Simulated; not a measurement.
# The substitutional impurity Sn_Ga in GaN (F-43m) at charge −1, part 2 of 2

How does the lattice of GaN (F-43m) respond to Sn_Ga at charge −1, and which states lie at the filling edge? The model is a cell of 54 host atoms with 1 Ga taken out and 1 Sn put in.

Plane-wave PAW DFT, r2SCAN; relaxation and single points of a defect supercell at fixed charge in a uniform background.

So far: The structure; Geometry, r2SCAN.

## 3. Levels and charges at this geometry

Level of this step: plane-wave PAW DFT, r2SCAN; single point of a charged defect supercell on the structure relaxed with r2SCAN; PAW set soft_1.

This run also reports how far each state near the gap is spread, and the spin density at the nuclei.

qm1_M2.point/input.yaml

```yaml
crystal:
  checkpoint: "../qm1_M2.relax.run"
  host: checkpoint
total_charge: -1
basis:
  ecutwfc: 500
  xc_grid: 2
hamiltonian:
  xc: r2scan
  pseudopotentials: { kind: paw, paw: { folder: soft_1 } }
kpoints:
  mp_grid: { grid: [2, 2, 2], shift: [0.5, 0.5, 0.5] }
magnetization:
  spin_polarized: true
  initial_magnetization: 2
  spin_locking: { lock_magnetization: hard }
scf:
  occupations: { method: fixed }
  max_iter: 60
output:
  forces: true
  eigenvalues: true
  charged_corrections:
    epsilon: 6.0
    static_epsilon: 10.56
    defect_position: [0.333333, 0.666667, 0.666667]
  eigenstates: { localisation: true }
  populations: true
  efg: {}
  band_densities: [{ bands: [v1, v1] }, { bands: [c1, c1] }]
  write_density: true
  write_potential: true
  volumetric_format: npy
  elf: true
checkpoint:
  read: "../qm1_M2.relax.run"
  write: "../qm1_M2.point.run"
  compress: false
  write_wavefunctions: false
  write_every: 100000
```

Run with:

```console
> dft run input.yaml --threads 4 --pin off --max-ram 7536MiB --backend cpu --events-out ev --progress --plain --runs-dir out
```

Numbers of over 12 decimals in the logs are rounded to 6 here.

The log of the run:

```text
[...]
crystal.checkpoint: the structure is that of <dir>, a `relax` run, at its step 8: its result, under r2scan at a charge of -1 e; 54 atoms read, 0 with a starting moment; crystal.structure_sha256 for this input is
Sn: output.efg is read without spin–orbit coupling, which moves field gradients at and beside such atoms by some per cent and up to a factor of two; PAW files take it under magnetization.noncollinear and magnetization.spin_orbit
[...]
Crystal: 54 atoms, lattice volume = 614.353 Å³
Basis set: ecut = 500 eV, 15593 PW (Γ), exchange–correlation on 144×144×144 points (8 copies of the dense FFT grid, shifted against one another)
Bands: 299, of which v1, the nominal top of the filled ones, is band 244 counted from 1 (243 counted from 0)
Symmetry: 1 space group operations
[...]
k-points: 4 of 8 (time reversal used)
[...]
Stability of the state it starts from, as read at its close in the collinear treatment: not read, because the mixer in use, unlike msr1, does not test its closes by its own steps (another_mixer); its run was given moments
Starting moments: Σ|m| = 2 μB on 54 of 54 sites; this step starts from the density that it was given
[...]
SCF iter   1: F=—  HF=-114993.493603 eV  |F-HF|=—  |Δ(HF+E_count)|=         —  Δρ=6.50e-7 (↑6.50e-7 ↓6.38e-7)  dr2=7.59e-9  dr2_τ=3.52e-11  dr2_m=1.10e-11  M=2.000 μB ∫|m|=2.093 μB  β_m=1.20  ethr=4.94e-12  ⟨swp⟩=3.0  Hψ=5891  notcnv=0
[...]
SCF iter   2: F=-114993.493603 eV  HF=-114993.493603 eV  |F-HF|=4.53e-9  |Δ(HF+E_count)|=   4.38e-9  Δρ=4.91e-7 (↑4.91e-7 ↓4.89e-7)  dr2=4.59e-9  dr2_τ=2.09e-11  dr2_m=1.57e-12  M=2.000 μB ∫|m|=2.093 μB  ethr=1.56e-12  ⟨swp⟩=6.0  Hψ=10818  notcnv=0
SCF 1 converged in 2 iterations: F = -114993.493603 eV  dr2 = 4.59e-9
[...]
this state was not tested for a lower state beside it, because the mixer in use, unlike msr1, does not test its closes by its own steps (another_mixer; see scf.mixing.algorithm and scf.lower_state_search)
SCF converged after 2 iterations
Magnetization: 2.0000 μB (245.0000 up, 243.0000 down)
Absolute magnetization: 2.0775 μB (∫|ρ↑−ρ↓|, with the PAW one-centre terms)
[...]
Per-site moments (μB) at R_I (Å): [(0.00376615, 0.802479), (0.010899, 0.804518), (0.0032808, 0.802761), [... 51 left out ...]
Free energy (F): -114993.493603 eV
[...]
Internal energy: -114993.493603 eV  (E = F + TS)
E sigma→0 (E₀):  -114993.493603 eV
Fermi energy:    12.939425 (↑ 13.464678, ↓ 9.619308) eV
[...]
--- Forces (eV/Å), atoms counted from 1 ---
  atom   1  Ga     0.00327149     0.00172674     0.00027276
  atom   2  N     -0.00010940    -0.00002662    -0.00045229
  [... 2 atoms left out ...]
  atom   5  Ga     0.00064651    -0.00141942     0.00335273
  [... 7 atoms left out ...]
  atom  13  Ga     0.00045699     0.00247223    -0.00091886
  [... 4 atoms left out ...]
  atom  18  N      0.00198934    -0.00169552    -0.00318969
  [... 11 atoms left out ...]
  atom  30  N     -0.00142087     0.00208028     0.00366893
  [... 3 atoms left out ...]
  atom  34  N     -0.00182104     0.00422671     0.00306470
  atom  35  Sn    -0.00234721     0.00216682     0.00440007
  atom  36  N     -0.00741960     0.00134477     0.00035321
  [... 10 atoms left out ...]
  atom  47  Ga     0.00063342    -0.00155070     0.00086136
  [... 3 atoms left out ...]
  atom  51  Ga     0.00186678    -0.00135162    -0.00201958
  [... 1 atom left out ...]
  atom  53  Ga     0.00110224    -0.00022740     0.00046425
  [... 1 atom left out ...]
  max |Σ_I F_I| component: 4.22e-3 eV/Å
--- PAW observables at the nuclei: V_zz in 10²¹ V/m², potentials from the cell's mean, atoms counted from 1 ---
  [... 8 lines on atoms farther from the defect left out ...]
  atom   5  Ga V_zz =    -0.917114   η = 0.5528   by run symmetry: allowed
            electrostatic potential = -4135.523450 V   contact ρ = 191346.347708 e/Å³   contact ρ_s (e/Å³): all electrons +0.906284, valence +0.891307
  [... 14 lines on atoms farther from the defect left out ...]
  atom  13  Ga V_zz =    -0.917327   η = 0.5593   by run symmetry: allowed
[...]
atom  18  N  V_zz =    +0.793034   η = 0.1259   by run symmetry: allowed
[...]
atom  30  N  V_zz =    -0.298250   η = 0.5979   by run symmetry: allowed
[...]
atom  34  N  V_zz =    -0.296903   η = 0.6015   by run symmetry: allowed
[...]
atom  35  Sn V_zz =    -3.194547   η = 0.0363   by run symmetry: allowed
[...]
atom  36  N  V_zz =    -0.303491   η = 0.6187   by run symmetry: allowed
[...]
atom  47  Ga V_zz =    +1.090307   η = 0.9426   by run symmetry: allowed
[...]
atom  51  Ga V_zz =    +1.095852   η = 0.9295   by run symmetry: allowed
[...]
atom  53  Ga V_zz =    -1.124729   η = 0.9961   by run symmetry: allowed
[...]
--- Charged-cell corrections in eV (Makov–Payne, q = -1.000 e, ε = 6.000 of the electrons, 10.560 with the ions) ---
[...]
E_corr1          = +0.407697  (monopole, q²α_M/2εL)
  F Makov-Payne    = n/a  (the rows are of the electrons' constant alone; dft place-levels tells what screens the charge)
[...]
--- Band table (eV; the first three rows and the last of 8) ---
[...]
[... further k-points left out ...]
--- Löwdin populations: 54 sites ---
  site symbol       q [e]    m [muB]
     0     Ga     12.1871     0.0197
     1      N      5.8140     0.0115
  [... 2 atoms left out ...]
     4     Ga     12.2039     0.0259
  [... 7 atoms left out ...]
    12     Ga     12.2039     0.0259
  [... 4 atoms left out ...]
    17      N      5.8570     0.0450
  [... 11 atoms left out ...]
    29      N      5.8607     0.1512
  [... 3 atoms left out ...]
    33      N      5.8607     0.1511
    34     Sn     12.7034     0.2501
    35      N      5.8604     0.1593
  [... 10 atoms left out ...]
    46     Ga     12.2239     0.0460
  [... 3 atoms left out ...]
    50     Ga     12.2239     0.0459
  [... 1 atom left out ...]
    52     Ga     12.2254     0.0473
  [... 1 atom left out ...]
  spilling = 0.001867 (of n_electrons = 488.000000)
--- Band densities, each state counted as filled ---
  window                                       electrons  max residual (eV)  cut levels
  bands: [v1, v1]                    1.000000 + 1.000000             1.2e-5           0
  bands: [c1, c1]                    1.000000 + 1.000000             1.7e-5           0
```

The job ended after 2.1 min (4 threads of Arm Neoverse V2, shared host; peak memory 4.8 GiB).

From eigenstates.tsv, first k-point; energies on the run's zero. The participation number counts the atoms that a state is spread over, of 54; bands count from 0.

| spin | band | energy (eV) | occupation | participation | largest share on | share |
| --- | --- | --- | --- | --- | --- | --- |
| down | 237 | 8.900 | 1.00 | 35.1 | N28 | 0.05 |
| down | 238 | 8.916 | 1.00 | 32.4 | N30 | 0.05 |
| down | 239 | 9.146 | 1.00 | 36.7 | N42 | 0.04 |
| down | 240 | 9.156 | 1.00 | 36.3 | N20 | 0.05 |
| down | 241 | 9.606 | 1.00 | 35.8 | N54 | 0.04 |
| down | 242 | 9.619 | 1.00 | 35.5 | N20 | 0.04 |
| down | 243 | 12.414 | 0.00 | 49.0 | Sn35 | 0.04 |
| down | 244 | 13.800 | 0.00 | 18.9 | Sn35 | 0.15 |
| down | 245 | 14.140 | 0.00 | 40.0 | Sn35 | 0.08 |
| down | 246 | 14.242 | 0.00 | 48.5 | Sn35 | 0.05 |
| down | 247 | 14.294 | 0.00 | 49.7 | Sn35 | 0.03 |
| up | 239 | 9.092 | 1.00 | 36.7 | N42 | 0.04 |
| up | 240 | 9.096 | 1.00 | 36.3 | N42 | 0.04 |
| up | 241 | 9.550 | 1.00 | 35.7 | N54 | 0.04 |
| up | 242 | 9.557 | 1.00 | 35.4 | N54 | 0.04 |
| up | 243 | 12.057 | 1.00 | 26.4 | Sn35 | 0.11 |
| up | 244 | 13.071 | 1.00 | 26.8 | Sn35 | 0.13 |
| up | 245 | 13.918 | 0.00 | 25.1 | Sn35 | 0.13 |
| up | 246 | 14.101 | 0.00 | 45.4 | Sn35 | 0.06 |
| up | 247 | 14.177 | 0.00 | 47.3 | Sn35 | 0.05 |
| up | 248 | 14.397 | 0.00 | 50.2 | Ga1 | 0.03 |
| up | 249 | 14.547 | 0.00 | 48.9 | Sn35 | 0.04 |

Under r2SCAN at the first k-point of a 2×2×2 shifted mesh, the highest filled state is spin up, spread over 27 of 54 atoms, and the lowest empty one, 0.66 eV below it, is spin down, spread over 49 of 54 atoms.

Valence electrons by atom (Löwdin), nearest atoms first, with the excess over far atoms of the same element, which can also hold differences between inequivalent host sites (the log counts sites from 0):

| atom | distance from the centre (Å) | electrons | excess |
| --- | --- | --- | --- |
| Sn35 | 0.17 | 12.703 | - |
| N18 | 1.96 | 5.857 | 0.039 |
| N30 | 2.14 | 5.861 | 0.042 |
| N34 | 2.14 | 5.861 | 0.042 |
| N36 | 2.15 | 5.860 | 0.042 |
| Ga47 | 3.18 | 12.224 | 0.037 |
| Ga53 | 3.18 | 12.225 | 0.038 |
| Ga51 | 3.18 | 12.224 | 0.037 |

The largest moments in the atoms' spheres: N36 0.13, N30 0.13, N34 0.13, Sn35 0.06, N18 0.03, N48 0.03 μB.

Contact couplings A = (2/3) μ0 ge μB gN μN ρs / (2S h), for each element's most abundant magnetic isotope:

| atom | isotope | distance from the centre (Å) | contact spin density (e/Å³) | A (MHz) |
| --- | --- | --- | --- | --- |
| Sn35 | 119Sn | 0.17 | 26.3 | -3270.5 |
| Ga1 | 69Ga | 4.50 | 0.919 | 73.3 |
| Ga5 | 69Ga | 3.19 | 0.906 | 72.2 |
| Ga13 | 69Ga | 3.18 | 0.906 | 72.2 |
| Ga17 | 69Ga | 3.19 | 0.856 | 68.2 |
| Ga7 | 69Ga | 4.50 | 0.816 | 65.1 |
| Ga3 | 69Ga | 4.51 | 0.816 | 65.1 |
| Ga9 | 69Ga | 5.50 | 0.760 | 60.6 |
| Ga11 | 69Ga | 5.50 | 0.731 | 58.3 |
| Ga15 | 69Ga | 5.50 | 0.731 | 58.3 |

Spin density in the ac plane at fractional y = 0.667, through the centre, with atoms of Ga and Sn within 0.45 Å of it.

Ten even steps from '_' (-0.01 e/Å³) to '@' (0.10 e/Å³), each cell a mean:
```
____............__________________________________..__
____............__________________________............
________........______________________________........
__________......______..________________________......
____....____......__..::::..______________________....
____......__....::..__..::..______________....____....
________..________....________________________________
______________________::::....____......______________
____....____......____::****==::......________________
______................::##@@%%++--..__________________
________..........____..==##%%**==::__________________
____________....__________::==++==::__________________
____..________..____..::..__..::--::____....__________
______..______..______::--..____....____......________
________________________....______..______..__________
__________________________________....________________
____....____..______________________....______________
______..........______________________________________
________........______________________________________
__________......______________________________________
____....____....________..____________________________
______..__________________________________..__________
______________________________________________________
______________________________________________________
```
Columns run along a (9.5 Å), rows up along c (9.5 Å). Atoms in or near the plane, at fractional coordinates: Ga at (0.00, 0.00), Ga at (0.00, 0.33), Ga at (0.00, 0.67), Ga at (0.33, 0.01), Ga at (0.33, 0.33), Sn at (0.36, 0.66), Ga at (0.67, 0.00), Ga at (0.67, 0.33), Ga at (0.67, 0.67).

Electrostatic potential energy in the ac plane at fractional y = 0.667, through the centre, with atoms of Ga and Sn within 0.45 Å of it. With pseudopotentials it is smooth inside the atoms' cores, unlike the true potential.

Ten even steps from '0' (-5 eV) to '9' (50 eV), each cell a mean:
```
982123215872123216982123216
331123221221123221331123221
111223322211223332111223332
222233222222233333222233333
221122211222122222221122222
121012100012222111121012111
511222000000222147512222147
961222102730022149961232149
982122200550012216982123216
331123210000012221331123221
111223322000012332111223332
222233322222222333322233233
221122222222222222221122222
121012111122122111121012111
511222146412222147511222147
961222159951222149961222149
982122127972123215982123216
331123211341123321331123221
111223322111223332111223332
222233222222233333322233333
221122212221122222221122222
121012111121012111121012111
511222158621222147511222147
961232149961232149961232149
```
Columns run along a (9.5 Å; values clipped at the 3rd and 97th percentile), rows up along c (9.5 Å). Atoms in or near the plane, at fractional coordinates: Ga at (0.00, 0.00), Ga at (0.00, 0.33), Ga at (0.00, 0.67), Ga at (0.33, 0.01), Ga at (0.33, 0.33), Sn at (0.36, 0.66), Ga at (0.67, 0.00), Ga at (0.67, 0.33), Ga at (0.67, 0.67).

Valence density in the ac plane at fractional y = 0.667, through the centre, with atoms of Ga and Sn within 0.45 Å of it. It is the smooth field of the valence electrons, not physical close to the nuclei.

Ten steps, logarithmic in the rise over the least value, from '_' (0 e/Å³) to '@' (37 e/Å³), each cell a mean:
```
%%##--..______::++%%**--..______::**@@##--..______::**
--==::..________..----::..________..--==::..________..
........__________........__________........__________
....::....__________..::....________....::....________
..::::::....______....::::::..______..::::::::..______
....::::::....::::::....::::....::::....::--::....::::
++::..::::..::--++++==::......::==**++::..::::..::==**
@@**::........==**##**==........==@@@@**::........++@@
@@##--..______::++####++::..____::**@@##--..______::**
--==::..________::==++++--..______..--==::..________..
........__________..::::....________........__________
....::....__________......__________....::....________
..::::::....______....::::..________....::::....______
....::::::............::::::....::::....::::::....::::
++::..::::..::==**==::..::::..::==**++::..::::..::==**
@@**::........++@@@@++::........==@@@@**::........++@@
%%##--..______::##@@##--..______::**%%##--..______::**
----::..________::====::..________..--==::..________..
........__________........__________........__________
....::....________....::....________....::....________
..::::::::..______..::::::::..______..::::::::..______
....::::::....::::....::::::......::....::--::....::::
++::..::::..::++##**::..::::..::==**++::..::::..::==**
@@**::........++@@@@**::........==@@@@**::........==@@
```
Columns run along a (9.5 Å), rows up along c (9.5 Å). Atoms in or near the plane, at fractional coordinates: Ga at (0.00, 0.00), Ga at (0.00, 0.33), Ga at (0.00, 0.67), Ga at (0.33, 0.01), Ga at (0.33, 0.33), Sn at (0.36, 0.66), Ga at (0.67, 0.00), Ga at (0.67, 0.33), Ga at (0.67, 0.67).

## 4. What came out

```yaml
charge: −1
total_moment: 2.00 μB, locked in the input
energy_over_the_lowest_state_of_this_charge_uncorrected: 0.43 eV
energy_gained_in_the_first_finished_relaxation_of_this_state_as_set_up: 1.93 eV, from the randomly displaced start
largest_displacement_from_the_ideal_sites: 0.21 Å
neighbours_of_sn35: N 2.10, N 2.10, N 2.10, N 2.12, Ga 3.04, Ga 3.04, Ga 3.05 Å
move_of_sn35_off_its_site: 0.17 Å
highest_filled_state_at_the_first_k_point: spin up, spread over 27 of 54 atoms
lowest_empty_state_at_the_first_k_point: 0.66 eV below it, spin down, spread over 49 of 54 atoms
largest_contact_hyperfine_coupling: -3270 MHz (119Sn, Sn35)
```

**Reading.** At charge −1 the cell relaxes by 1.93 eV from its start (a figure that depends in part on that start) in its first finished relaxation; after the last one (r2SCAN) atoms stand up to 0.21 Å from the ideal sites; at the first k-point the highest filled state is spread over 27 of 54 atoms and the lowest empty one lies 0.66 eV below it. Another run of this charge, with another spin or start, lies 0.43 eV lower under r2SCAN at a 2×2×2 shifted mesh, so this is not the ground state. The energy fell by 1.930 eV from the randomly displaced start; against the sites as typed, N36 ends farthest off, by 0.21 Å, once the mean shift is taken out. Limits: r2SCAN makes the gap too small and tends to spread out bound carriers; spin–orbit coupling, which can matter with heavy atoms, is left out.

[Logs are printed without paths, hosts, clocks, repeated set-up lines and the standing remarks that a program may print on its own settings, such as how far it seeks lower states.]

[Hosts, paths, dates, database ids (printed as entryN), source tags and the programs' standing remarks are cut or masked in the printed files.]

[A defect's name tells the site on which it was built; relaxed atoms can leave that site.]

[For some hosts the program warned that the k-mesh of the response run may be too coarse for force constants and the static dielectric constant; such warnings are not shown here.]
